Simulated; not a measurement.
# Decaying states in the gap of K2CdI4

Wanted: the relaxed cell of K2CdI4, its band edges and its decay constants. It is built by putting K for Rb, I for Cl in the Rb2CdCl4 structure of space group I4/mmm, with the volume rescaled by atomic radii. The parent structure comes from the Materials Project.

Main program and level: unnamed code; LDA DFT, plane waves, PAW files, in the first sound run; inputs show where later runs differ.

The structure was built from a prototype and need not be the compound's stable phase.

### Step 1. The structure

It takes space group I4/mmm (No. 139, tetragonal). Conventional cell: a = 5.492 Å, b = 5.492 Å, c = 17.133 Å, α = 90.00°, β = 90.00°, γ = 90.00°. Nearest to K lie 9 I at 3.42 to 3.90 Å. Nearest to Cd lie 6 I at 2.75 Å. I has 2 Cd at 2.75 Å and 4 K at 3.65 Å nearest. Nearest to I lie 1 Cd at 2.75 Å and 5 K at 3.42 to 3.90 Å. It derives from Rb2CdCl4. K for Rb, I for Cl in the Rb2CdCl4 structure of space group I4/mmm. Farther neighbours and most contacts between anions are not listed.

### Step 2. Relaxing the new crystal

The substituted atoms don't fit the parent's cell, so cell and atoms relax together. A small smearing keeps the run stable in case the gap closes on the way.

Contents of input.yaml:

```yaml
crystal:
  lattice:
    - [-2.7457659397, 2.7457659397, 8.5666305199]
    - [2.7457659397, -2.7457659397, 8.5666305199]
    - [2.7457659397, 2.7457659397, -8.5666305199]
  atoms:
    - { symbol: K, position: [0.36003152, 0.36003152, 0.0] }
    - { symbol: K, position: [0.63996848, 0.63996848, 0.0] }
    - { symbol: Cd, position: [0.0, 0.0, 0.0] }
    - { symbol: I, position: [0.0, 0.5, 0.5] }
    - { symbol: I, position: [0.5, 0.0, 0.5] }
    - { symbol: I, position: [0.16031631, 0.16031631, 0.0] }
    - { symbol: I, position: [0.83968369, 0.83968369, 0.0] }
kpoints:
  mp_grid: { grid: [6, 6, 6] }
scf:
  occupations: { method: gaussian, width: 0.03 }
hamiltonian:
  xc: lda
output:
  forces: true
  stress: true
relax:
  f_tol: 0.02
  max_steps: 60
  cell: {}
```

Command:

```console
$ dft run input.yaml --threads 2 --pin off --max-ram 4096MiB --backend cpu --events-out ev --progress --plain --runs-dir out
```

Numbers of over 12 decimals in the logs are rounded to 6 here.

What it wrote:

```text
basis.fft_grid_basis auto: the FFT boxes are laid along the combinations [[1, 0, 1], [0, 1, 1], [0, 0, 1]] of the cell's own vectors, 5.492, 5.492 and 9.406 Å long. The dense box has 40×40×64 points. Along the cell's own vectors, as sized, it would have 64×64×64, 2.56 times as many. Of the 16 symmetry operations that the crystal satisfies within crystal.symmetry.tolerance (time reversal apart; of a slab, those that k [...]
Engine: dft, aarch64-unknown-linux-gnu
Pseudopotentials: kind: paw
Pseudopotential: K, paw, valence charge 9, recommended cutoff 420 eV (normal), K.paw
Pseudopotential: Cd, paw, valence charge 20, recommended cutoff 420 eV (normal), Cd.paw
Pseudopotential: I, paw, valence charge 17, recommended cutoff 420 eV (normal), I.paw
Functional definition: SPW92
  exchange = slater_x
  correlation = pw_c
Crystal: 7 atoms, lattice volume = 258.343 Å³
Basis set: ecut = 420 eV, 5061 PW (Γ), FFT grids on a1+a3, a2+a3, a3
Bands: 64, of which v1, the nominal top of the filled ones, is band 53 counted from 1 (52 counted from 0)
Symmetry: 16 space group operations
Space group: I4/mmm (ITA 139), of the structure as read, at distance tolerance 6.4e-5 Å
k-points: 30 of 216
Non-local potential: K, projectors of the file, l = 0: 3, l = 1: 2, l = 2: 2
Non-local potential: Cd, projectors of the file, l = 0: 3, l = 1: 2, l = 2: 2, l = 3: 1
Non-local potential: I, projectors of the file, l = 0: 2, l = 1: 2, l = 2: 2, l = 3: 2
PAW form: soft (Blöchl's): semilocal exchange-correlation on the pseudo side does not see the compensation charge
PAW frozen core: K, regenerated for the run's functional, and the local potential with it (the file was generated under x = pbe(κ = 0.804, μ = 0.219515), c = pbe(β = 0.066725))
PAW frozen core: Cd, regenerated for the run's functional, and the local potential with it (the file was generated under x = pbe(κ = 0.804, μ = 0.219515), c = pbe(β = 0.066725))
PAW frozen core: I, regenerated for the run's functional, and the local potential with it (the file was generated under x = pbe(κ = 0.804, μ = 0.219515), c = pbe(β = 0.066725))
PAW one-centre angular grid: K, 110 points (default); XC on 64 Gauss nodes
PAW one-centre angular grid: Cd, 590 points (default); XC on 64 Gauss nodes
PAW one-centre angular grid: I, 590 points (default); XC on 64 Gauss nodes
Initial density: superposition of atomic densities (neutral atoms: chi_scale 0, normalization atom), corrected by the library's trained network
Initial wavefunctions: pseudopotential atomic-orbital guess
Functional: x = slater, c = lda
SCF iter   1: F=—  HF=-40540.450364 eV  |F-HF|=—  |Δ(HF+E_count)|=         —  Δρ=5.21e-3  dr2=3.54e-2  ethr=1.77e-3  ⟨swp⟩=9.4  Hψ=8906  notcnv=0  defer=28
preconditioner: auto → Resta (q_TF=auto, 2.352 Å⁻¹)  ε∞=2.9  [insulator: Δε(μ)=1.440 eV  Ē_g=12.419 eV  σ=0.030 eV  W_gap=1.00  n_scr=54 (ndim 8)  ℏωp=17.0 eV  f_vac=0.164  D(μ)=0.00/eV (n_scr^D=0)  ε∞_Penn≈2.9]
SCF iter   2: F=—  HF=-40540.443394 eV  |F-HF|=—  |Δ(HF+E_count)|=   6.97e-3  Δρ=2.49e-3  dr2=9.14e-3  ethr=3.34e-5  ⟨swp⟩=2.6  Hψ=3991  notcnv=0  defer=148
SCF iter   3: F=—  HF=-40540.442047 eV  |F-HF|=—  |Δ(HF+E_count)|=   1.35e-3  Δρ=7.66e-4  dr2=1.30e-3  ethr=8.62e-6  ⟨swp⟩=2.0  Hψ=2223  notcnv=0  defer=148
SCF iter   4: F=—  HF=-40540.441926 eV  |F-HF|=—  |Δ(HF+E_count)|=   1.21e-4  Δρ=1.38e-4  dr2=1.04e-4  ethr=1.23e-6  ⟨swp⟩=2.0  Hψ=2262  notcnv=0  defer=148
SCF iter   5: F=—  HF=-40540.441936 eV  |F-HF|=—  |Δ(HF+E_count)|=   9.70e-6  Δρ=4.08e-5  dr2=6.34e-6  ethr=9.80e-8  ⟨swp⟩=2.0  Hψ=2072  notcnv=0  defer=148
SCF iter   6: F=—  HF=-40540.441971 eV  |F-HF|=—  |Δ(HF+E_count)|=   3.53e-5  Δρ=1.21e-5  dr2=5.02e-7  ethr=5.98e-9  ⟨swp⟩=2.0  Hψ=2352  notcnv=0  defer=148
SCF iter   7: F=-40540.441971 eV  HF=-40540.441971 eV  |F-HF|=1.05e-8  |Δ(HF+E_count)|=   2.75e-7  Δρ=2.88e-6  dr2=2.83e-8  ethr=9.43e-11  ⟨swp⟩=5.0  Hψ=6857  notcnv=0
SCF 1 converged in 7 iterations: F = -40540.441971 eV  dr2 = 2.83e-8
  greatest PAW one-centre occupation: 1.000 electrons in one spin orbital (limit 2), on the Cd atom at site 2 (counted from 0), in its partial waves of l = 0
relax step   1: F+E_penalty+E_count = -40540.44197115 eV  Δ(F+E_penalty+E_count) = +0.000e0 eV  max|allowed force component| = 1.147e0 eV/Å  Δτ_max = 0.0000 Å  P = +3.255 GPa  Ω = 258.343 Å³  (7 SCF iters, dr2 threshold 1.00e-7 eV, accepted)
Crystal: 7 atoms, lattice volume = 278.442 Å³
Basis set: ecut = 420 eV, 5509 PW (Γ), FFT grids on a1+a3, a2+a3, a3
Initial density: handed on by an earlier stage of this run
Initial wavefunctions: those handed on with the density
iter 1 solved again at ethr=1.90e-4 eV; its pass at ethr=3.10e-3 eV (dr2=2.02e-1 eV) is discarded
SCF iter   1: F=—  HF=-40540.881134 eV  |F-HF|=—  |Δ(HF+E_count)|=         —  Δρ=6.37e-3  dr2=2.05e-1  ethr=1.90e-4  ⟨swp⟩=4.1  Hψ=11074  notcnv=0
preconditioner: auto → Resta (q_TF=auto, 2.323 Å⁻¹)  ε∞=2.8  [insulator: Δε(μ)=1.472 eV  Ē_g=12.241 eV  σ=0.030 eV  W_gap=1.00  n_scr=54 (ndim 8)  ℏωp=16.4 eV  f_vac=0.164  D(μ)=0.00/eV (n_scr^D=0)  ε∞_Penn≈2.8]
SCF iter   2: F=—  HF=-40540.821722 eV  |F-HF|=—  |Δ(HF+E_count)|=   5.94e-2  Δρ=2.42e-3  dr2=1.66e-2  ethr=1.90e-4  ⟨swp⟩=4.1  Hψ=3539  notcnv=0
SCF iter   3: F=—  HF=-40540.816540 eV  |F-HF|=—  |Δ(HF+E_count)|=   5.18e-3  Δρ=8.80e-4  dr2=1.97e-3  ethr=1.57e-5  ⟨swp⟩=2.8  Hψ=3126  notcnv=0
SCF iter   4: F=—  HF=-40540.816103 eV  |F-HF|=—  |Δ(HF+E_count)|=   4.36e-4  Δρ=2.09e-4  dr2=1.77e-4  ethr=1.86e-6  ⟨swp⟩=2.0  Hψ=2707  notcnv=0
SCF iter   5: F=—  HF=-40540.816099 eV  |F-HF|=—  |Δ(HF+E_count)|=   4.60e-6  Δρ=6.20e-5  dr2=1.36e-5  ethr=1.67e-7  ⟨swp⟩=2.0  Hψ=3097  notcnv=0
SCF iter   6: F=—  HF=-40540.816102 eV  |F-HF|=—  |Δ(HF+E_count)|=   3.47e-6  Δρ=3.06e-5  dr2=1.97e-6  ethr=1.28e-8  ⟨swp⟩=2.0  Hψ=3480  notcnv=0
SCF iter   7: F=-40540.816102 eV  HF=-40540.816102 eV  |F-HF|=4.29e-8  |Δ(HF+E_count)|=   1.95e-7  Δρ=7.72e-6  dr2=1.92e-7  ethr=6.60e-10  ⟨swp⟩=5.0  Hψ=6608  notcnv=0
SCF 2 converged in 7 iterations: F = -40540.816102 eV  dr2 = 1.92e-7
relax step   2: F+E_penalty+E_count = -40540.81610203 eV  Δ(F+E_penalty+E_count) = -3.741e-1 eV  max|allowed force component| = 8.480e-3 eV/Å  Δτ_max = 0.1545 Å  P = +0.145 GPa  Ω = 278.442 Å³  energy of the carried Pulay correction = -2.795e-3 eV  (7 SCF iters, dr2 threshold 7.00e-7 eV, accepted)
Crystal: 7 atoms, lattice volume = 280.046 Å³
iter 1 solved again at ethr=1.20e-6 eV; its pass at ethr=3.10e-3 eV (dr2=1.27e-3 eV) is discarded
SCF iter   1: F=—  HF=-40540.823458 eV  |F-HF|=—  |Δ(HF+E_count)|=         —  Δρ=4.46e-4  dr2=1.29e-3  ethr=1.20e-6  ⟨swp⟩=3.5  Hψ=10442  notcnv=0
preconditioner: auto → Resta (q_TF=auto, 2.320 Å⁻¹)  ε∞=2.8  [insulator: Δε(μ)=1.462 eV  Ē_g=12.223 eV  σ=0.030 eV  W_gap=1.00  n_scr=62 (ndim 8)  ℏωp=16.3 eV  f_vac=0.167  D(μ)=0.00/eV (n_scr^D=0)  ε∞_Penn≈2.8]
SCF iter   2: F=—  HF=-40540.823094 eV  |F-HF|=—  |Δ(HF+E_count)|=   3.64e-4  Δρ=1.72e-4  dr2=1.46e-4  ethr=1.20e-6  ⟨swp⟩=2.0  Hψ=2729  notcnv=0
SCF iter   3: F=—  HF=-40540.823078 eV  |F-HF|=—  |Δ(HF+E_count)|=   1.57e-5  Δρ=6.28e-5  dr2=1.74e-5  ethr=1.38e-7  ⟨swp⟩=2.0  Hψ=2725  notcnv=0
SCF iter   4: F=—  HF=-40540.823073 eV  |F-HF|=—  |Δ(HF+E_count)|=   4.52e-6  Δρ=1.97e-5  dr2=1.38e-6  ethr=1.64e-8  ⟨swp⟩=2.0  Hψ=2767  notcnv=0
SCF iter   5: F=-40540.823073 eV  HF=-40540.823073 eV  |F-HF|=2.73e-8  |Δ(HF+E_count)|=   2.23e-7  Δρ=5.17e-6  dr2=7.61e-8  ethr=3.40e-10  ⟨swp⟩=5.0  Hψ=6690  notcnv=0
SCF 3 converged in 5 iterations: F = -40540.823073 eV  dr2 = 7.61e-8
relax step   3: F+E_penalty+E_count = -40540.82307316 eV  Δ(F+E_penalty+E_count) = -6.971e-3 eV  max|allowed force component| = 3.348e-2 eV/Å  Δτ_max = 0.0078 Å  P = +0.002 GPa  Ω = 280.046 Å³  energy of the carried Pulay correction = -3.010e-3 eV  (5 SCF iters, dr2 threshold 3.60e-7 eV, accepted)
[...]
relax step   4: F+E_penalty+E_count = -40540.82924919 eV  Δ(F+E_penalty+E_count) = -6.176e-3 eV  max|allowed force component| = 3.988e-2 eV/Å  Δτ_max = 0.0247 Å  P = -0.068 GPa  Ω = 281.036 Å³  energy of the carried Pulay correction = -3.141e-3 eV  (6 SCF iters, dr2 threshold 2.84e-7 eV, accepted)
[...]
relax step   5: F+E_penalty+E_count = -40540.82990324 eV  Δ(F+E_penalty+E_count) = -6.541e-4 eV  max|allowed force component| = 1.053e-2 eV/Å  Δτ_max = 0.0112 Å  P = -0.029 GPa  Ω = 280.880 Å³  energy of the carried Pulay correction = -3.120e-3 eV  (5 SCF iters, dr2 threshold 9.94e-8 eV, accepted)
Initial wavefunctions: pseudopotential atomic-orbital guess (no wavefunctions were taken with the density)
iter 1 solved again at ethr=1.02e-6 eV; its pass at ethr=3.10e-3 eV (dr2=1.08e-3 eV) is discarded
SCF iter   1: F=—  HF=-40540.828753 eV  |F-HF|=—  |Δ(HF+E_count)|=         —  Δρ=9.80e-4  dr2=6.08e-5  ethr=1.02e-6  ⟨swp⟩=5.0  Hψ=14075  notcnv=0
preconditioner: auto → Resta (q_TF=auto, 2.319 Å⁻¹)  ε∞=2.8  [insulator: Δε(μ)=1.516 eV  Ē_g=12.211 eV  σ=0.030 eV  W_gap=1.00  n_scr=62 (ndim 8)  ℏωp=16.3 eV  f_vac=0.172  D(μ)=0.00/eV (n_scr^D=0)  ε∞_Penn≈2.8]
SCF iter   2: F=—  HF=-40540.831548 eV  |F-HF|=—  |Δ(HF+E_count)|=   2.80e-3  Δρ=4.94e-4  dr2=1.54e-5  ethr=5.73e-8  ⟨swp⟩=1.0  Hψ=1940  notcnv=0
SCF iter   3: F=—  HF=-40540.832500 eV  |F-HF|=—  |Δ(HF+E_count)|=   9.51e-4  Δρ=1.08e-5  dr2=6.99e-8  ethr=1.45e-8  ⟨swp⟩=1.3  Hψ=1925  notcnv=0
SCF iter   4: F=—  HF=-40540.832500 eV  |F-HF|=—  |Δ(HF+E_count)|=   4.75e-7  Δρ=9.34e-7  dr2=1.88e-9  ethr=6.59e-11  ⟨swp⟩=2.0  Hψ=3503  notcnv=0
SCF iter   5: F=—  HF=-40540.832500 eV  |F-HF|=—  |Δ(HF+E_count)|=  5.53e-10  Δρ=4.16e-7  dr2=3.50e-10  ethr=1.00e-12  ⟨swp⟩=5.9  Hψ=6901  notcnv=0
SCF iter   6: F=-40540.832500 eV  HF=-40540.832500 eV  |F-HF|=7.28e-12  |Δ(HF+E_count)|=  1.38e-10  Δρ=1.09e-7  dr2=5.33e-11  ethr=1.00e-12  ⟨swp⟩=4.6  Hψ=6154  notcnv=0
SCF 6 converged in 6 iterations: F = -40540.832500 eV  dr2 = 5.33e-11
relax step   6: F+E_penalty+E_count = -40540.83250019 eV  Δ(F+E_penalty+E_count) = -2.597e-3 eV  max|allowed force component| = 1.052e-2 eV/Å  Δτ_max = 0.0000 Å  P = -0.033 GPa  Ω = 280.880 Å³  stress off target by 4.64e-2 GPa  SCF on the basis re-selected at this cell (its energy is not comparable with the rows above)  (6 SCF iters)
basis re-selected at this cell: Δ(F+E_penalty+E_count) = -2.597e-3 eV, ΔP = -0.004 GPa vs the last step (what re-selecting the basis moved, of the pressure what is left beyond the Pulay correction that the steps carried, after the strain that the cell walked since its last selection, with what the two solves' SCF thresholds leave and, on support functions, any second-order correction that the steps lacked; it is no m [...]
SCF converged after 6 iterations
Free energy (F): -40540.832500 eV
Harris-Foulkes:  -40540.832500 eV  (|F-HF|=7.28e-12)
Internal energy: -40540.832500 eV  (E = F + TS)
E sigma→0 (E₀):  -40540.832500 eV
Fermi energy:    4.776680 eV
--- Per-component energies (eV) ---
  E_band       = -2370.047759
  E_kinetic    = 1773.485190
  E_local      = -16024.990806  (includes V_loc(G=0)·N_el)
  E_nonlocal   = -269.559625
  E_hartree    = 7749.542163
  E_xc         = -951.293762
  E_vxc        = -1063.923040  (∫ρ·V_xc dr)
  E_paw        = -24074.311293  (= ΣΔE_a)
  E_vpaw       = -2284.144015  (= ΣTr[D̂ρ^β])
  E_aug_tail   = 0.000177  (compensation charges beyond the density's cutoff)
  E_ewald      = -8748.110973
  E_core_change = 4.406429  (= ΣΔE_core)
  E_smearing   = -0.000000  (= −TS)
  E_closure    = 0.000000  (closes the sum)
  Σ components = -40540.832500   (vs F -40540.832500, Δ=0.00e0)
--- Forces (eV/Å), atoms counted from 1 ---
  atom   1  K      0.00000000     0.00000000    -0.00243636
  atom   2  K      0.00000000    -0.00000000     0.00243636
  atom   3  Cd    -0.00000000     0.00000000     0.00000000
  atom   4  I      0.00000000    -0.00000000     0.00000000
  atom   5  I      0.00000000     0.00000000     0.00000000
  atom   6  I      0.00000000     0.00000000    -0.01051770
  atom   7  I      0.00000000    -0.00000000     0.01051770
  max |Σ_I F_I| component: 3.47e-18 eV/Å
--- Stress (GPa, compression-positive) ---
       -0.026653       0.000000       0.000000
        0.000000      -0.026653      -0.000000
       -0.000000       0.000000      -0.046434
  P = ⅓ Tr σ = -0.0332 GPa (-0.332 kbar)
--- Relaxed structure (5 steps of the walk, 5 accepted, 1 SCFs on fresh bases) ---
  F+E_penalty+E_count = -40540.83250019 eV   max|allowed force component| = 1.052e-2 eV/Å   (the final SCF, on the basis selected at the relaxed cell)
  cell:  # Å, volume = 280.8802 Å³
    - [-2.887707, 2.887707, 8.420830]
    - [2.887707, -2.887707, 8.420830]
    - [2.887707, 2.887707, -8.420830]
  atoms:
    - { symbol: K, position: [0.368288, 0.368288, 0] }
    - { symbol: K, position: [0.631712, 0.631712, 0] }
    - { symbol: Cd, position: [2.133458524347129e-19, 2.1334585243470547e-19, 0] }
    - { symbol: I, position: [2.1334585243471185e-19, 0.5, 0.5] }
    - { symbol: I, position: [0.5, 2.1334585243471243e-19, 0.5] }
    - { symbol: I, position: [0.170360, 0.170360, 0] }
    - { symbol: I, position: [0.829640, 0.829640, 0] }
```

Elapsed: 81 s, on 2 threads of Arm Neoverse V1, shared host; peak memory 0.77 GiB; 2.7 min of CPU time.

The steps of the relaxation:

| step | energy less that of the first step (eV) | largest force component (eV/Å) | pressure (GPa) | volume (Å³) |
| --- | --- | --- | --- | --- |
| 1 | 0.0000 | 1.1466 | 3.25 | 258.34 |
| 2 | -0.3741 | 0.0085 | 0.15 | 278.44 |
| 3 | -0.3811 | 0.0335 | 0.00 | 280.05 |
| 4 | -0.3873 | 0.0399 | -0.07 | 281.04 |
| 5 | -0.3879 | 0.0105 | -0.03 | 280.88 |
| 6* | -0.3905 | 0.0105 | -0.03 | 280.88 |

Relaxation steps marked * repeat the geometry before them on a plane-wave basis chosen anew for their cell, so energy and pressure can jump there.

The run keeps the 16 symmetry operations that it works with, so distortions that break them were not tested.

| conventional cell, symmetrised | before | after | change |
| --- | --- | --- | --- |
| a (Å) | 5.492 | 5.775 | +5.2 % |
| b (Å) | 5.492 | 5.775 | +5.2 % |
| c (Å) | 17.133 | 16.842 | -1.7 % |
| volume (Å³/atom) | 36.91 | 40.13 | +8.7 % |

The atoms that moved most (Å, as changes of fractional coordinates times the final cell):

| atom | dx | dy | dz | length |
| --- | --- | --- | --- | --- |
| I7 | 0.000 | 0.000 | -0.169 | 0.169 |
| I6 | 0.000 | 0.000 | 0.169 | 0.169 |
| K2 | 0.000 | 0.000 | -0.139 | 0.139 |
| K1 | 0.000 | 0.000 | 0.139 | 0.139 |

Final coordinates:

```cif
data_structure
_symmetry_space_group_name_H-M 'P 1'
_symmetry_Int_Tables_number 1
_cell_length_a 9.3589
_cell_length_b 9.3589
_cell_length_c 9.3589
_cell_angle_alpha 144.056
_cell_angle_beta 144.056
_cell_angle_gamma 51.744
_cell_volume 280.88
loop_
_atom_site_label
_atom_site_type_symbol
_atom_site_fract_x
_atom_site_fract_y
_atom_site_fract_z
_atom_site_occupancy
K1 K 0.36829 0.36829 0.00000 1
K2 K 0.63171 0.63171 0.00000 1
Cd3 Cd 0.00000 0.00000 0.00000 1
I4 I 0.00000 0.50000 0.50000 1
I5 I 0.50000 0.00000 0.50000 1
I6 I 0.17036 0.17036 0.00000 1
I7 I 0.82964 0.82964 0.00000 1
```

This step gave:

```
free energy  : -40540.8325 eV
Fermi energy : 4.777 eV
pressure     : -0.03325 GPa
```

The largest force component on a free atom ends at 0.011 eV/Å.

### Step 3. The bulk crystal and its band edges

The energy window and the wavevectors of the next steps follow from the band edges, so these are searched first, off the mesh as well.

Contents of input.yaml:

```yaml
crystal:
  lattice:
    - [-2.8877069253, 2.8877069253, 8.4208301833]
    - [2.8877069253, -2.8877069253, 8.4208301833]
    - [2.8877069253, 2.8877069253, -8.4208301833]
  atoms:
    - { symbol: K, position: [0.3682883142, 0.3682883142, 0.0] }
    - { symbol: K, position: [0.6317116858, 0.6317116858, 0.0] }
    - { symbol: Cd, position: [0.0, 0.0, 0.0] }
    - { symbol: I, position: [0.0, 0.5, 0.5] }
    - { symbol: I, position: [0.5, 0.0, 0.5] }
    - { symbol: I, position: [0.1703599833, 0.1703599833, 0.0] }
    - { symbol: I, position: [0.8296400167, 0.8296400167, 0.0] }
kpoints:
  mp_grid: { grid: [6, 6, 6] }
  band_path: { path: [VBM, CBM], npoints: 30 }
scf:
  occupations: { method: fixed }
hamiltonian:
  xc: lda
output:
  eigenvalues: true
  write_potential: true
  write_density: true
  volumetric_format: npy
```

What it wrote:

```text
[...]
Crystal: 7 atoms, lattice volume = 280.880 Å³
Basis set: ecut = 420 eV, 5525 PW (Γ)
Bands: 64, of which v1, the nominal top of the filled ones, is band 53 counted from 1 (52 counted from 0)
Symmetry: 16 space group operations
[...]
k-points: 30 of 216
[...]
SCF iter   1: F=—  HF=-40540.842869 eV  |F-HF|=—  |Δ(HF+E_count)|=         —  Δρ=5.09e-3  dr2=4.09e-2  ethr=1.77e-3  ⟨swp⟩=5.9  Hψ=6224  notcnv=0  defer=251
[...]
SCF iter   7: F=-40540.832501 eV  HF=-40540.832501 eV  |F-HF|=1.93e-9  |Δ(HF+E_count)|=   3.07e-7  Δρ=4.54e-6  dr2=6.66e-8  ethr=9.43e-11  ⟨swp⟩=17.9  Hψ=11104  notcnv=0
SCF 1 converged in 7 iterations: F = -40540.832501 eV  dr2 = 6.66e-8
[...]
NSCF: frozen V_eff on 30 k-points
[...]
SCF converged after 7 iterations
Free energy (F): -40540.832501 eV
[...]
Internal energy: -40540.832501 eV  (E = F + TS)
E sigma→0 (E₀):  -40540.832501 eV
Fermi energy:    4.018579 eV
[...]
--- Band table (eV; the first three rows and the last of 30) ---
  k-point 0: bands = [... 49 lower, 3.0424, 3.4052, 3.6844, 3.6844, 5.5501, 7.4879, 8.4761, 9.2189, ... 7 higher]
  k-point 1: bands = [... 49 lower, 3.3169, 3.3484, 3.4674, 3.6618, 6.0909, 8.0910, 8.8541, 9.1848, ... 7 higher]
  k-point 2: bands = [... 49 lower, 3.4124, 3.4961, 3.6795, 3.7971, 7.1938, 8.6633, 9.2120, 9.3525, ... 7 higher]
  k-point 29: bands = [... 49 lower, 3.3368, 3.3368, 3.4201, 3.4201, 5.5344, 8.1689, 8.6069, 8.8377, ... 7 higher]
```

Run time: 66 s. Hardware: 2 threads; peak memory 0.79 GiB; 2.2 min of CPU time.

This step gave:

```
Fermi energy        : 4.019 eV
gap on the k-mesh   : 1.516 eV
gap on path         : 1.516 eV, by band count; negative where bands overlap
direct gap on path  : 2.086 eV
edge places on path : 0, 0.8550 1/A along the path
```

The electronic bands at the labelled points (eV, zero at the Fermi level (highest filled level under fixed occupations); v1 is the highest filled band, c1 the lowest empty one):

| point | v4 | v3 | v2 | v1 | c1 | c2 | c3 | c4 |
| --- | --- | --- | --- | --- | --- | --- | --- | --- |
| VBM | -0.38 | -0.38 | -0.14 | 0.00 | 4.16 | 4.22 | 4.55 | 4.82 |
| halfway | -0.60 | -0.52 | -0.36 | -0.27 | 2.46 | 4.61 | 5.04 | 5.32 |
| CBM | -0.68 | -0.68 | -0.60 | -0.60 | 1.52 | 4.15 | 4.59 | 4.82 |

The searched edges give 1.52 eV, as on the mesh.

(Continued in part 2 of 2.)

[Logs are printed without paths, hosts, clocks, repeated set-up lines and the standing remarks that a program may print on its own settings, such as how far it seeks lower states.]

[Hosts, paths, dates, database ids (printed as entryN), source tags and the programs' standing remarks are cut or masked in the printed files.]
